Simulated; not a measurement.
# λ, α²F and ρ(T) of Ag-Pd-Ag stack of (111) layers, part 2 of 5

Each step names its level of theory.

So far: Starting point; Relaxation; Relaxing tightly for phonons.

## 4. Phonons: q 2×2×1, k 6×6×1

Level of this step: DFT PBEsol, scalar-relativistic, plane waves, PAW.

Couplings are defined for a stable lattice alone, so phonons come first.

input.yaml reads:

```yaml
crystal:
  lattice:
    - [2.7690707875, -2.9061e-06, 0.0]
    - [-1.384532877, 2.3980870999, 0.0]
    - [0.0, 0.0, 32.7835731424]
  atoms:
    - { symbol: Ag, position: [0.0, 0.0, 0.1660305276] }
    - { symbol: Pd, position: [0.3333333333, 0.6666666667, 0.2362736657] }
    - { symbol: Ag, position: [0.6666666667, 0.3333333333, 0.3065168037] }
  periodic: [true, true, false]
kpoints:
  mp_grid: { grid: [6, 6, 1] }
hamiltonian:
  xc: pbesol
scf:
  occupations: { method: methfessel_paxton, width: 0.2 }
output:
  eigenvalues: true
phonons:
  method: dfpt
  qmesh: [2, 2, 1]
  temperatures: { t_max: 1000, t_step: 50 }
  qpath:
    path:
      - [0.0, 0.0, 0.0]
      - [0.5, 0.0, 0.0]
      - [0.33333333, 0.33333333, 0.0]
      - [0.0, 0.0, 0.0]
    npoints: 10
```

On the command line:

```console
> dft run input.yaml --threads 4 --pin off --max-ram 16384MiB --backend cpu --events-out ev --progress --plain --runs-dir out
```

Numbers of over 12 decimals in the logs are rounded to 6 here.

The program printed:

```text
Warning: crystal.symmetry: narrowed to the stabiliser of the run's FFT grids — unitary ops 12 → 6. A phonons.method: dfpt run fills in the rows of the dynamical matrix that it does not solve by its symmetry operations, which is exact only for operations that map its FFT grids onto themselves: filled in by any other, the frequencies could depend on the order in which like atoms are typed, or, by more than the grids' own error, on where the crystal sits among the grids' points. Excluded: 6 operations. The run can therefore solve more perturbations, solve them on more k-points, or both, and cost more. [rest of the remark cut]
[...]
Crystal: 3 atoms, lattice volume = 217.698 Å³
Basis set: ecut = 420 eV, 4285 PW (Γ), exchange–correlation on 40×40×450 points (8 copies of the dense FFT grid, shifted against one another)
Bands: 34, of which v1, the nominal top of the filled ones, is band 28 counted from 1 (27 counted from 0)
Symmetry: 12 space group operations
k-points: 7 of 36 (irreducible under 6 space group operations, time reversal used)
[...]
SCF iter   1: F=—  HF=-21950.509179 eV  |F-HF|=—  |Δ(HF+E_count)|=         —  Δρ=4.74e-3  dr2=6.84e-2  ethr=1.77e-3  ⟨swp⟩=14.6  Hψ=1775  notcnv=0
[...]
SCF iter  12: F=-21950.490093 eV  HF=-21950.490093 eV  |F-HF|=1.46e-10  |Δ(HF+E_count)|=  2.26e-10  S|Δr|=    0.00e0  Δρ=2.51e-8  dr2=2.13e-12  ethr=1.00e-12  ⟨swp⟩=20.3  Hψ=1818  notcnv=0
SCF 1 converged in 12 iterations: F = -21950.490093 eV  dr2 = 2.13e-12
[...]
phonons: the bands overlap, so this run is a metal and interpolates without the dipole-dipole term. If the crystal is really an insulator or semiconductor, its LO-TO splitting is missing
NSCF: frozen V_eff on 7 k-points
WARN: eigensolver did not converge (k=2): 1 band(s) unlocked after 2 eigensolves, warm-restarted (20 sweeps on the last) at ethr=2.60e-12 eV (storage-precision floor; scheduled 1.00e-12 eV) (lowest unlocked band 33, counted from 0; max residual 2.43e-5 eV among the unlocked bands, 2.43e-5 eV over every band; other slots of this pass that fall short are told together in one closing line; warning suppressed until the next SCF loop or pass starts)
WARN: eigensolver did not converge in 2 slots of this pass, the one above among them; of largest residual over every band (k=5): 1 band(s) unlocked (lowest unlocked band 33, counted from 0; max residual 2.54e-4 eV among the unlocked bands, 2.54e-4 eV over every band); of lowest unlocked band (k=2): band 33
[...]
DFPT response loops at q = (0, 0, 0) (fractional): preconditioner auto → none (partly filled bands, converged f_vac=0.744); β = 0.50; Broyden in place of MSR1
[...]
SCF converged after 12 iterations
Stability not checked: this state was not tested for a lower state beside it, because cold or Methfessel-Paxton smearing, or corrected tetrahedra, fill the levels in a way that the test cannot read (fill_not_monotonic; see scf.lower_state_search)
Free energy (F): -21950.490093 eV
[...]
Internal energy: -21950.500901 eV  (E = F + TS)
E sigma→0 (E₀):  -21950.492795 eV
Entropy (-TS):   0.010808 eV (3.603 meV/atom)
Fermi energy:    -4.913471 eV
Step filling:    the computed levels leave a gap of 0.5709 eV = 2.9 smearing widths at the electron count; against every level under it full and every level over it empty, smearing changes F+E_penalty+E_count by +6.810 meV and its σ→0 estimate by +4.108 meV
[...]
--- Band table (eV; the first three rows and the last of 7) ---
  k-point 0: bands = [... 24 lower, -7.5983, -6.7046, -6.7046, -5.5808, -5.1964, -5.1964, -4.0414, -0.1940 (-0.2162°), ... 2 higher]
  k-point 1: bands = [... 24 lower, -7.7185, -6.9567, -6.2454, -5.6806, -5.2608, -4.4908, -2.2604, 0.4808 (0.4642°), ... 2 higher]
  k-point 2: bands = [... 24 lower, -7.2189, -5.7941, -5.4071, -5.0815, -5.0617, -2.4188, 0.5493, 2.4305 (2.4256°), ... 2 higher]
  k-point 6: bands = [... 24 lower, -6.3878, -6.3878, -5.3940, 0.7978, 0.7978, 0.9587, 1.1401, 2.1879, ... 2 higher]
  ° read free of the cell's end (the report's vacuum.weakly_bound_levels)
--- Phonons (Γ-DFPT): 6 representative perturbations + reference (Σ response iterations 26) ---
  ASR residual: 3.991e-4 → 0.000e0 eV/Å²; symmetrization residual: 1.344e-4 eV/Å²
  The last average, over the group as it would stand without the narrowing to the FFT grids, took up to 1.878e-5 eV/Å² of the zone centre's force constants
  ASR residual per site (eV/Å²): 2.89e-4 3.99e-4 3.27e-4
  Γ frequencies (cm⁻¹): 0.00 0.00 0.00 43.67 43.67 74.20 74.20 111.48 180.77
--- Phonons (arbitrary-q DFPT): 2 irreducible q on the 2×2×1 mesh ---
  q = [0.0000, 0.0000, 0.0000] (star 1, of the zone-centre solve; hermiticity 3.14e-5, symmetrization 2.14e-6, taken by the last average 2.19e-6): -0.00 0.00 0.00 43.67 43.67 74.20 74.20 111.48 180.77
  q = [0.0000, -0.5000, 0.0000] (star 3, 9 solved perturbations in 159 linear systems a pass and spin channel, the states on 20 of 36 k-point pairs; hermiticity 1.40e-5, symmetrization 5.65e-6, taken by the last average 2.29e-6): 79.74 107.02 107.15 112.54 150.80 155.25 196.14 196.92 207.60
  sum rule: each row above includes the acoustic sum rule's correction from the zone centre's row sums; it moved no ω² by more than (1.01 cm⁻¹)²
  mesh force constants: q→R imaginary residual 1.28e-17; ASR residual 3.991e-4 → 0.000e0 eV/Å²; symmetrization residual 7.105e-15 eV/Å²
  interpolated dispersion: 31 rows × 9 modes
  density of states and harmonic sums: on the 26×26×1 q-mesh, interpolated from the force constants of a 2×2×1 supercell (no non-analytic term)
  largest difference from the sums on the solved wave vectors: F 1.32e-1 eV, S 1.95e-4 and C_V 6.35e-5 eV/K
  zero-point energy: 0.072852 eV/cell   skipped modes (ω ≤ 0): 4, of them read as no rigid motion or as one in doubt: 1 (8.876e-3 modes/cell left out, lowest -5.88 cm⁻¹)   left out of the sums: 1.48e-3 of the cell's modes: C_V's classical limit lies that fraction below 3 k_B per atom; for a crystal, a wire or a layer, F and S can be off by more, and a phonons.interpolated_qmesh denser along its periods is the remedy for the sampling
```

It took 58 s on 4 threads of Arm Neoverse V2, shared host; peak memory 0.95 GiB.

In the SCF lines HF is the Harris–Foulkes energy and dr2 the Hartree energy of the density residual, in eV; the loop may stop once dr2 is under the threshold and the program's other checks hold. Hψ counts applications of the Hamiltonian.

Numbers from this step:

| Property | Result |
| --- | --- |
| zero point energy | 0.07285 eV/cell |
| share of imaginary modes in the plain interpolation between solved wavevectors | 0.0015 |
| highest frequency, solved or plainly interpolated | 207.6 cm⁻¹ |

Solved on the 2×2×1 mesh alone; all other wavevectors are interpolated. Phonon branches along the path, in cm⁻¹:

```
  point  branch 1  branch 2  branch 3  branch 4  branch 5  branch 6  branch 7  branch 8  branch 9
      Γ         0         0         0        44        44        74        74       112       181
halfway        58        77        85        93       121       134       141       155       181
      M        80       107       107       112       151       155       196       197       208
halfway        86       102       128       131       154       168       190       194       202
      K        96        96       136       165       165       170       189       189       191
halfway        66        91        98       102       126       149       152       162       183
      Γ         0         0         0        44        44        74        74       112       181
```

The phonon branches as a text plot (rows in cm⁻¹):

```
    203 |               *************
    194 |             ****************************
    185 |         ********          *********  *******
    177 |*********    **             ****  *********  ***********
    168 |           **            ***   ***    *****
    159 |         ****      ******  *****  **     ****
    150 |             ************** ***     **     *****
    141 |       ********            *        *******
    132 |         ****             ***************    *****
    123 |     ******            ***            ***  **
    114 |*****  **        ********                **  ***********
    106 |     ****    **************                **   **
     97 |     **  ******            **************  *******
     88 |   **  ******            ****         *******   ****
     79 | ******  **  ************                **  ***  *****
     70 |*      **  **                                   ****   *
     61 |     ******                                **   **  ***
     52 | ******                                      ***  **
     44 |***    **                                         ******
     35 |   ****                                         **  ***
     26 | **
     17 | ****                                             *****
      8 |
     -1 |***                                                 ****
         Γ                   M           K                      Γ
```

Among the solved wavevectors the lowest mode, translations apart, is 43.7 cm⁻¹, so these are real on this k mesh.

[end of part 2 of 5]

[Logs are printed without paths, hosts, clocks, repeated set-up lines and the standing remarks that a program may print on its own settings, such as how far it seeks lower states.]

[Hosts, paths, dates, database ids (printed as entryN), source tags and the programs' standing remarks are cut or masked in the printed files.]
